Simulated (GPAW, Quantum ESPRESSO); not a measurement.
# Core-hole calculation of the O K edge in PbO2 (Fm-3m), part 2 of 4

Aim: the O K edge of PbO2 (Fm-3m) by two routes, a Lanczos recursion (XSpectra) and a sum over empty bands (GPAW), to see which features are robust.

Quantum ESPRESSO 7.5 and GPAW 26.7.0; core-hole supercells, plane-wave PAW LDA.

So far. Step 2 (Ground state of the crystal (Quantum ESPRESSO)): The mesh shows no gap, so the system is treated as a metal and the core electron is put at the Fermi level (neutral cell). Step 3 (Spectrum without a core hole, O atom 2 (Quantum …): Main maxima below 24 eV (height): 2.1 eV (3.19), 7.2 eV (1.29), 9.1 eV (2.57), 15.2 eV (0.88), 18.8 eV (1.44) and 21.6 eV (1.39). A K edge sees empty p states on the absorber.

## (6) The atom with a core hole (Quantum ESPRESSO)

Level of this step: all-electron atom with a core hole and its PAW potential, LDA, scalar-relativistic (Quantum ESPRESSO).

The frozen core must hold the hole, so the absorber gets a data set of its own.

Contents of O.lda-n-kjpaw-1sch.ld1.in:

```
&input
   title='O', zed=8., rel=1, iswitch=3, dft='PZ',
   config='1s1 2s2 2p5'
/
&inputp
   file_pseudopw='O.lda-n-kjpaw-1sch.UPF', author='',
   lpaw=.true.,
   pseudotype=3,
   lloc=-1,
   rcloc=1.1,
   which_augfun='PSQ',
   rmatch_augfun_nc=.true.,
   nlcc=.true.,
   new_core_ps=.true.,
   rcore=0.7,
   tm=.true.,
   zval=7,
   lgipaw_reconstruction=.true., use_paw_as_gipaw=.true.
/
4
2S  1  0  2.00  0.00  1.00  1.30  0.0
2S  1  0  0.00  1.00  1.00  1.30  0.0
2P  2  1  5.00  0.00  0.90  1.35  0.0
2P  2  1  0.00  0.05  0.90  1.35  0.0
```

The run is started by

```sh
$ ld1.x < O.lda-n-kjpaw-1sch.ld1.in > O.lda-n-kjpaw-1sch.ld1.out
```

What it wrote:

```text
     [... banner and references ...]
PAW data will be used for GIPAW calculation
     --------------------------- All-electron run ----------------------------

     O
     scalar relativistic calculation

     atomic number is  8.00
     dft =PZ   lsd =0 sic =0 latt =0  beta=0.20 tr2=1.0E-14
     Exchange-correlation= PZ
                           (   1   1   0   0   0   0   0)
     mesh =1095 r(mesh) =  99.04343 a.u. xmin = -7.00 dx = 0.01250
     1 Ry =  13.60569312 eV, c = 137.03599908

     n l     nl                  e(Ry)          e(Ha)          e(eV)
     1 0     1S 1( 1.00)       -41.9355       -20.9678      -570.5619
     2 0     2S 1( 2.00)        -1.9275        -0.9637       -26.2246
     2 1     2P 1( 5.00)        -0.8665        -0.4332       -11.7888

     final scf error:  4.0E-15 reached in  24 iterations

     Etot =    -110.050736 Ry,     -55.025368 Ha,   -1497.316544 eV

     Ekin =     109.503055 Ry,      54.751527 Ha,    1489.864957 eV
     Encl =    -270.735536 Ry,    -135.367768 Ha,   -3683.544616 eV
     Eh   =      63.959833 Ry,      31.979916 Ha,     870.217855 eV
     Exc  =     -12.778088 Ry,      -6.389044 Ha,    -173.854739 eV

     normalization and overlap integrals

     s(1S/1S) =  1.000000  <r> =   0.1934  <r2> =    0.0503  r(max) =   0.1266
     s(1S/2S) = -0.000240
     s(2S/2S) =  1.000000  <r> =   1.0741  <r2> =    1.4086  r(max) =   0.8151
     s(2P/2P) =  1.000000  <r> =   1.0981  <r2> =    1.6070  r(max) =   0.7104

     ------------------------ End of All-electron run ------------------------

     --------------------- Generating PAW atomic setup --------------------

      Generating local potential from pseudized AE potential:
      Matching radius rcloc =   1.1000

[...]
(   1   1   0   0   0   0   0)
     mesh =1095 r(mesh) =  99.04343 a.u. xmin = -7.00 dx = 0.01250
     1 Ry =  13.60569312 eV, c = 137.03599908

     n l     nl                  e(Ry)          e(Ha)          e(eV)
[...]
final scf error:  4.0E-15 reached in  24 iterations

     Etot =    -110.050736 Ry,     -55.025368 Ha,   -1497.316544 eV

     Ekin =     109.503055 Ry,      54.751527 Ha,    1489.864957 eV
     Encl =    -270.735536 Ry,    -135.367768 Ha,   -3683.544616 eV
     Eh   =      63.959833 Ry,      31.979916 Ha,     870.217855 eV
     Exc  =     -12.778088 Ry,      -6.389044 Ha,    -173.854739 eV

     normalization and overlap integrals

     s(1S/1S) =  1.000000  <r> =   0.1934  <r2> =    0.0503  r(max) =   0.1266
     s(1S/2S) = -0.000240
     s(2S/2S) =  1.000000  <r> =   1.0741  <r2> =    1.4086  r(max) =   0.8151
     s(2P/2P) =  1.000000  <r> =   1.0981  <r2> =    1.6070  r(max) =   0.7104

     ------------------------ End of All-electron run ------------------------

     ---------------------- Testing the pseudopotential ----------------------

     O
     scalar relativistic calculation

     atomic number is  8.00   valence charge is  7.00
     dft = SLA  PZ   NOGX NOGC   lsd =0 sic =0 latt =0  beta=0.20 tr2=1.0E-14
     mesh =1095 r(mesh) =  99.04343 xmin = -7.00 dx = 0.01250

     n l     nl             e AE (Ry)        e PS (Ry)    De AE-PS (Ry)
     1 0     2S   1( 2.00)       -1.92747       -1.92748        0.00000
     2 1     2P   1( 5.00)       -0.86646       -0.86647        0.00001

     eps = 5.7E-18  iter =  4

     Etot =    -110.050736 Ry,     -55.025368 Ha,   -1497.316544 eV
     Etotps =   -50.907907 Ry,     -25.453954 Ha,    -692.637362 eV

     Ekin =      48.297585 Ry,      24.148792 Ha,     657.122117 eV
     Encl =    -128.150435 Ry,     -64.075217 Ha,   -1743.575486 eV
     Ehrt =      41.723026 Ry,      20.861513 Ha,     567.670689 eV
     Ecxc =     -12.778083 Ry,      -6.389042 Ha,    -173.854681 eV
     (Ecc =      -0.066544 Ry,      -0.033272 Ha,      -0.905381 eV)

     ---------------------- End of pseudopotential test ----------------------
```

It took 0.61 s on 1 MPI rank of Arm Neoverse V2, shared host; peak memory 0.12 GiB.

Removing the core electron and adding it to the valence shell costs the free atom 530.6 eV.

## (7) Supercell with XCH, O atom 2 (Quantum ESPRESSO)

The holes are 5.4 Å apart. The excited electron is kept in the cell, where it fills the lowest empty states and screens the hole.

Contents of scf.in:

```
&control
   calculation='scf', prefix='x', pseudo_dir='../pp', outdir='tmp', tprnfor=.true.
/
&system
   ibrav=0, nat=12, ntyp=3, nbnd=65
   ecutwfc=50, ecutrho=360
   occupations='smearing', smearing='mv', degauss=0.015
/
&electrons
   conv_thr=1.2e-07, electron_maxstep=120
   mixing_beta=0.5
/
ATOMIC_SPECIES
Pb 1.0 Pb.lda-dn-kjpaw.UPF
O0 1.0 O.lda-n-kjpaw-1sch.UPF
O 1.0 O.lda-n-kjpaw.UPF
CELL_PARAMETERS angstrom
  0.00000000 0.00000000 5.40398400
  5.40398400 0.00000000 0.00000000
  0.00000000 5.40398400 0.00000000
ATOMIC_POSITIONS crystal
Pb   0.00000000 0.00000000 0.00000000
Pb   0.00000000 0.50000000 0.50000000
Pb   0.50000000 0.50000000 0.00000000
Pb   0.50000000 0.00000000 0.50000000
O0   0.75000000 0.75000000 0.75000000
O    0.75000000 0.25000000 0.25000000
O    0.25000000 0.25000000 0.75000000
O    0.25000000 0.75000000 0.25000000
O    0.25000000 0.25000000 0.25000000
O    0.25000000 0.75000000 0.75000000
O    0.75000000 0.75000000 0.25000000
O    0.75000000 0.25000000 0.75000000
K_POINTS automatic
5 5 5 0 0 0
```

The run is started by

```sh
$ OMP_NUM_THREADS=1 mpirun --oversubscribe --bind-to none -np 4 pw.x -nk 4 -in scf.in > scf.out
```

What it wrote:

```text
     [... banner and references ...]
[banner, memory and clock lines left out]
using ibrav=0 with symmetry is DISCOURAGED, use correct ibrav instead

     G-vector sticks info

     bravais-lattice index     =            0
     lattice parameter (alat)  =      10.2120  a.u.
     unit-cell volume          =    1064.9734 (a.u.)^3
     number of atoms/cell      =           12
     number of atomic types    =            3
     number of electrons       =       105.00
     number of Kohn-Sham states=           65
     kinetic-energy cutoff     =      50.0000  Ry
     charge density cutoff     =     360.0000  Ry
     scf convergence threshold =      1.2E-07
     mixing beta               =       0.5000
     number of iterations used =            8  plain     mixing
     Exchange-correlation= SLA  PZ   NOGX NOGC
                           (   1   1   0   0   0   0   0)

     celldm(1)=  10.212050  celldm(2)=   0.000000  celldm(3)=   0.000000
     celldm(4)=   0.000000  celldm(5)=   0.000000  celldm(6)=   0.000000

     crystal axes: (cart. coord. in units of alat)
               a(1) = (   0.000000   0.000000   1.000000 )
               a(2) = (   1.000000   0.000000   0.000000 )
               a(3) = (   0.000000   1.000000   0.000000 )

     reciprocal axes: (cart. coord. in units 2 pi/alat)
               b(1) = (  0.000000  0.000000  1.000000 )
               b(2) = (  1.000000  0.000000  0.000000 )
               b(3) = (  0.000000  1.000000  0.000000 )

     PseudoPot. #1 for Pb:     Pseudo is Projector augmented-wave + core cor, Zval = 14.0

     ../pp/O.lda-n-kjpaw-1sch.UPF
     Pseudo is Projector augmented-wave + core cor, Zval =  7.0
[...]
iteration # 14     ecut=    50.00 Ry     beta= 0.50
     Davidson diagonalization with overlap
     ethr =  1.49E-10,  avg # of iterations =  1.0

     End of self-consistent calculation

          k = 0.0000 0.0000 0.0000 (  6403 PWs)   bands (ev):

   -10.8617  -8.5348  -7.9892  -7.9892  -7.4093  -7.2672  -7.2672  -6.0577
    -6.0577  -6.0577  -6.0186  -5.9189  -5.9189  -5.9189  -5.7968  -5.7968
    -5.7968  -5.7869  -5.7869  -5.7698  -5.7698  -5.7698  -5.7102  -5.7102
[...]
9.4050   9.4050   9.5843   9.5843   9.5843  10.9246  10.9246  10.9246
    15.1177  15.5488  15.5488  16.2394  16.2394  16.2394  18.2979  18.2979
    18.2979

     [... bands of 9 further k-points ...]

     the Fermi energy is    10.5650 ev

!    total energy              =   -3728.97066564 Ry
     total all-electron energy =   -168124.129889 Ry
     estimated scf accuracy    <       0.00000004 Ry
     smearing contrib. (-TS)   =      -0.00003469 Ry
     internal energy E=F+TS    =   -3728.97063095 Ry

     The total energy is F=E-TS. E is the sum of the following terms:
     one-electron contribution =    -134.42538433 Ry
     hartree contribution      =     162.18001769 Ry
     xc contribution           =    -189.35468292 Ry
     ewald contribution        =    -626.71098985 Ry
     one-center paw contrib.   =   -2940.65959154 Ry

     convergence has been achieved in  14 iterations

     Forces acting on atoms (cartesian axes, Ry/au):

     atom    1 type  1   force =     0.04795344    0.04795344    0.04795344
     atom    2 type  1   force =    -0.04795344   -0.04795344    0.04795344
     atom    3 type  1   force =    -0.04795344    0.04795344   -0.04795344
[...]
atom   11 type  3   force =     0.00000000    0.00000000    0.00000000
     atom   12 type  3   force =     0.00000000    0.00000000    0.00000000

     Total force =     0.166116     Total SCF correction =     0.000136

     XML data file, charge density, pseudopotentials, collected wavefunctions
```

The job ended after 36 s (4 MPI ranks; peak memory 0.26 GiB; 2.4 min of CPU time).

Energy with the hole: -2287445.318 eV, cores included.

## (8) Spectrum with XCH, O atom 2 (Quantum ESPRESSO)

The Lanczos recursion gives the spectrum without computing empty bands; each polarisation needs a run of its own on the full k mesh. xe0 is set between filled and empty states, and states below it are cut, here at the Fermi level, which holds the excited electron. The file of filecore holds the core orbital, taken from the hole-free data set.

Contents of xspectra.in:

```
&input_xspectra
   calculation='xanes_dipole', edge='K'
   prefix='x', outdir='tmp', xiabs=2, xe0=10.565
   xonly_plot=.false., x_save_file='xanes.sav'
   xniter=3000, xcheck_conv=20, xerror=0.005
   xcoordcrys=.false., xepsilon(1)=1, xepsilon(2)=0, xepsilon(3)=0
/
&plot
   xnepoint=413, xemin=-10, xemax=45, terminator=.true., cut_occ_states=.true.
   xgamma=0.4
/
&pseudos
   filecore='../O.wfc'
/
&cut_occ
   cut_desmooth=0.1, cut_stepl=0.05, cut_stepu=0.05, cut_ierror=1e-5
/
6 6 6 0 0 0
```

The run is started by

```sh
$ OMP_NUM_THREADS=1 mpirun --oversubscribe --bind-to none -np 4 xspectra.x -nk 4 -in xspectra.in > xspectra.out
```

What it wrote:

```text
     [... banner and references ...]
Reading input_file

     calculation: xanes_dipole

     xepsilon  [cartesian coordinates]:   1.000000   0.000000   0.000000

     xonly_plot: FALSE
        => complete calculation: Lanczos + spectrum plot

     filecore (core-wavefunction file): ../O.wfc

     main plot parameters:
        cut_occ_states: TRUE
        gamma_mode:  constant
        -> using xgamma [eV]:  0.40
        xemin [eV]: -10.00
        xemax [eV]:  45.00
        xnepoint:  413
        xe0 [eV]:  10.565000 (energy zero read in input file)

     WARNING: variable ef_r is obsolete

                      Reading SCF save directory: x.save

     tmp/x.save/

     Exchange-correlation= PZ
                           (   1   1   0   0   0   0   0)

     G-vector sticks info

                           Getting the Fermi energy

     From SCF save directory:
        ehomo [eV]:   10.9246 (highest occupied level)
        elumo [eV]:   11.0319 (lowest occupied level)
        ef    [eV]:   10.9246

     -> ef (in eV) will be written in x_save_file

                           Energy zero of the spectrum

     -> ef will NOT be used as energy zero of the spectrum
       (because xe0 read in input file)

     G-vector sticks info

     bravais-lattice index     =            0
     lattice parameter (alat)  =      10.2120  a.u.
     unit-cell volume          =    1064.9734 (a.u.)^3
     number of atoms/cell      =           12
     number of atomic types    =            3
     number of electrons       =       105.00
     number of Kohn-Sham states=           65
     kinetic-energy cutoff     =      50.0000  Ry
     charge density cutoff     =     360.0000  Ry
     Exchange-correlation= PZ
                           (   1   1   0   0   0   0   0)

     celldm(1)=  10.212050  celldm(2)=   0.000000  celldm(3)=   0.000000
     celldm(4)=   0.000000  celldm(5)=   0.000000  celldm(6)=   0.000000

     crystal axes: (cart. coord. in units of alat)
               a(1) = (   0.000000   0.000000   1.000000 )
               a(2) = (   1.000000   0.000000   0.000000 )
               a(3) = (   0.000000   1.000000   0.000000 )

     reciprocal axes: (cart. coord. in units 2 pi/alat)
               b(1) = (  0.000000  0.000000  1.000000 )
               b(2) = (  1.000000  0.000000  0.000000 )
               b(3) = (  0.000000  1.000000  0.000000 )

     PseudoPot. #1 for Pb:     Pseudo is Projector augmented-wave + core cor, Zval = 14.0

     ../pp/O.lda-n-kjpaw-1sch.UPF
     Pseudo is Projector augmented-wave + core cor, Zval =  7.0
     Shape of augmentation charge: PSQ
     Using radial grid of 1095 points,  4 beta functions with:
                l(1) =   0
                l(2) =   0
                l(3) =   1
                l(4) =   1
     Q(r) pseudized with 0 coefficients

     ../pp/O.lda-n-kjpaw.UPF
     Pseudo is Projector augmented-wave + core cor, Zval =  6.0
     Shape of augmentation charge: PSQ
     Using radial grid of 1095 points,  4 beta functions with:
                l(1) =   0
                l(2) =   0
                l(3) =   1
                l(4) =   1
     Q(r) pseudized with 0 coefficients

     atomic species   valence    mass     pseudopotential
     Pb               14.00     1.00000     Pb( 1.00)
     O0                7.00     1.00000     O ( 1.00)
     O                 6.00     1.00000     O ( 1.00)

     24 Sym. Ops. (no inversion) found

   Cartesian axes

     site n.     atom                  positions (alat units)
         1        Pb     tau(   1) = (   0.0000000   0.0000000   0.0000000  )
         2        Pb     tau(   2) = (   0.5000000   0.5000000   0.0000000  )
         3        Pb     tau(   3) = (   0.5000000   0.0000000   0.5000000  )
         4        Pb     tau(   4) = (   0.0000000   0.5000000   0.5000000  )
         5        O0     tau(   5) = (   0.7500000   0.7500000   0.7500000  )
         6        O      tau(   6) = (   0.2500000   0.2500000   0.7500000  )
         7        O      tau(   7) = (   0.2500000   0.7500000   0.2500000  )
         8        O      tau(   8) = (   0.7500000   0.2500000   0.2500000  )
         9        O      tau(   9) = (   0.2500000   0.2500000   0.2500000  )
        10        O      tau(  10) = (   0.7500000   0.7500000   0.2500000  )
        11        O      tau(  11) = (   0.7500000   0.2500000   0.7500000  )
        12        O      tau(  12) = (   0.2500000   0.7500000   0.7500000  )

     number of k points=   216  Marzari-Vanderbilt smearing, width (Ry)=  0.0150

     Number of k-points >= 100: set verbosity='high' to print them.

     Dense  grid:   122969 G-vectors     FFT dimensions: (  64,  64,  64)

     Smooth grid:    50733 G-vectors     FFT dimensions: (  48,  48,  48)

     The potential is recalculated from file :
     tmp/x.save/charge-density

     Starting wfcs are   68 atomic wfcs
     Checking if some PAW data can be deallocated...

               Reading core wavefunction file for the absorbing atom

     ../O.wfc successfully read

                              Attributing the PAW radii
                     for the absorbing atom [units: Bohr radius]

        PAW proj 1: r_paw(l= 0)= 1.95  (1.5*r_cut)
        PAW proj 2: r_paw(l= 0)= 1.95  (1.5*r_cut)
        PAW proj 3: r_paw(l= 1)= 2.03  (1.5*r_cut)
        PAW proj 4: r_paw(l= 1)= 2.03  (1.5*r_cut)

        NB: The calculation will not necessary use all these r_paw values.
            - For a edge in the electric-dipole approximation,
              only the r_paw(l=1) values are used.
            - For a K edge in the electric-quadrupole approximation,
              only the r_paw(l=2) values are used.

            - For a L2 or L3 edge in the electric-quadrupole approximation,

              all projectors (s, p and d) are used.

                          Starting XANES calculation
                     in the electric dipole approximation

     Method of calculation based on the Lanczos recursion algorithm
        - STEP 1: Construction of a kpoint-dependent Lanczos basis,
          in which the Hamiltonian is tridiagonal (each 'iter'
          corresponds to the calculation of one more Lanczos vector)
        - STEP 2: Calculation of the cross-section as a continued fraction
          averaged over the k-points.

     ... Begin STEP 1 ...

        Radial transition matrix element(s) used in the calculation of the
        initial vector of the Lanczos basis (|tilde{phi}_abs> normalized)
        | For PAW proj. (l=1) #1: radial matrix element =   0.161351071
        | For PAW proj. (l=1) #2: radial matrix element =   0.207521030

NB: the    54 k-point are not all listed below because npool=  4
        |-------------------------------------------------------------
        ! k-point #     1:  ( 0.0000,  0.0000,  0.0000),  0.0093,   1
        |-------------------------------------------------------------
 okvan= T
        |   Norm of the initial Lanczos vector: 0.11108428E+00
        |   Estimated error at iter     20:   1.00549941
        |   Estimated error at iter     40:   0.36974169
        |   Estimated error at iter     60:   0.46093277
        |   Estimated error at iter     80:   0.16188299
        |   Estimated error at iter    100:   0.11740704
[...]
!   => CONVERGED at iter    180 with error=  0.00166259
        |-------------------------------------------------------------
        ! k-point #     2:  ( 0.0000,  0.1667,  0.0000),  0.0093,   1
        |-------------------------------------------------------------
 okvan= T
        |   Norm of the initial Lanczos vector: 0.11108269E+00
[...]
!   => CONVERGED at iter    220 with error=  0.00344473
        |-------------------------------------------------------------
     [... 51 further k-points ...]
        ! k-point #    54:  ( 0.3333,  0.8333,  0.1667),  0.0093,   1
        |-------------------------------------------------------------
 okvan= T
        |   Norm of the initial Lanczos vector: 0.11106549E+00
[...]
|   Estimated error at iter    320:   0.01005665
        |   Estimated error at iter    340:   0.00888984
        |   Estimated error at iter    360:   0.00542693
        !   => CONVERGED at iter    380 with error=  0.00343521

     Results of STEP 1 successfully written in x_save_file
     x_save_file name:
     ->  xanes.sav
     x_save_file version:  2

     ... End STEP 1 ...

     ... Begin STEP 2 ...

     The spectrum is calculated using the following parameters:
        xe0 [eV]:   10.5650
        the occupied states are elimintate from the spectrum
        xemin [eV]: -10.00
        xemax [eV]:  45.00
        xnepoint:  413
        constant broadening parameter [eV]:    0.400
        Core level energy [eV]:  -543.1
         (from electron binding energy of neutral atoms in X-ray data booklet)

     Cross-section successfully written in xanes.dat

     ... End STEP 2 ...

                                END JOB XSpectra
```

It took 1.7 min on 4 MPI ranks; peak memory 0.17 GiB; 6.8 min of CPU time.

The O K spectrum, O atom 2, excited-electron core hole (neutral cell) (energy from the energy zero of the input (xe0, at the border of filled and empty states); intensity scaled to a mean of 1 over the first 20 eV; the points at xe0, where the cut of filled states can leave a spike, are interpolated):

```
E (eV)  intensity
  -2.0       0.08
  -1.5       0.11
  -1.0       0.17
  -0.5       0.32
   0.0       0.91
   0.5       1.71
   1.0       1.72
   1.5       0.64
   2.0       0.30
   2.5       0.20
   3.0       0.17
   3.5       0.19
   4.0       0.26
   4.5       0.47
   5.0       0.92
   5.5       1.41
   6.0       1.58
   6.5       1.52
   7.0       1.82
   7.5       2.58
   8.0       2.41
   8.5       1.66
   9.0       1.03
   9.5       0.71
  10.0       0.49
  10.5       0.34
  11.0       0.37
  11.5       0.37
  12.0       0.34
  12.5       0.36
  13.0       0.45
  13.5       0.83
  14.0       1.01
  14.5       0.90
  15.0       0.75
  15.5       0.84
  16.0       1.19
  16.5       1.61
  17.0       1.66
  17.5       1.38
  18.0       1.29
  18.5       1.10
  19.0       1.11
  19.5       1.14
  20.0       1.45
  20.5       1.18
  21.0       0.79
  21.5       0.59
  22.0       0.45
  22.5       0.44
  23.0       0.39
  23.5       0.41
  24.0       0.51
  24.5       0.55
  25.0       0.59
  25.5       0.62
  26.0       0.56
  26.5       0.55
  27.0       0.51
  27.5       0.46
  28.0       0.50
  28.5       0.55
  29.0       0.73
  29.5       1.11
  30.0       1.35
  30.5       1.40
  31.0       1.17
  31.5       0.87
  32.0       0.75
```

Main maxima below 24 eV (height): 0.8 eV (1.99), 5.9 eV (1.58), 7.6 eV (2.63), 13.9 eV (1.01), 16.8 eV (1.68) and 20.0 eV (1.46). 

The total-energy difference is 531.86 eV. One term is added: -8.83 eV, since the hole is spin-paired here and a spin-polarised one costs that much less in the free atom (computed apart). The photon energy is then 523.03 eV. The functional leaves an error in such absolute values: in the free atom LDA prices this hole 4.1 eV below PBE (computed apart), and PBE is itself good to a few eV.

(Continued in part 3 of 4.)

[Banner, clock and machine lines of the logs are left out without a mark of their own.]

[Logs are printed without paths, hosts, clocks, repeated set-up lines and the standing remarks that a program may print on its own settings, such as how far it seeks lower states.]

[Hosts, paths, dates, database ids (printed as entryN), source tags and the programs' standing remarks are cut or masked in the printed files.]

[Lists of maxima count a maximum above −3 eV only where it reaches 4 % of the highest in the window and stands out from its surroundings by 2 % of it (1.5 % where it reaches 55 %); shoulders and weaker maxima are passed over, and of the rest the first, up to two pre-edge ones and the few strongest are named.]
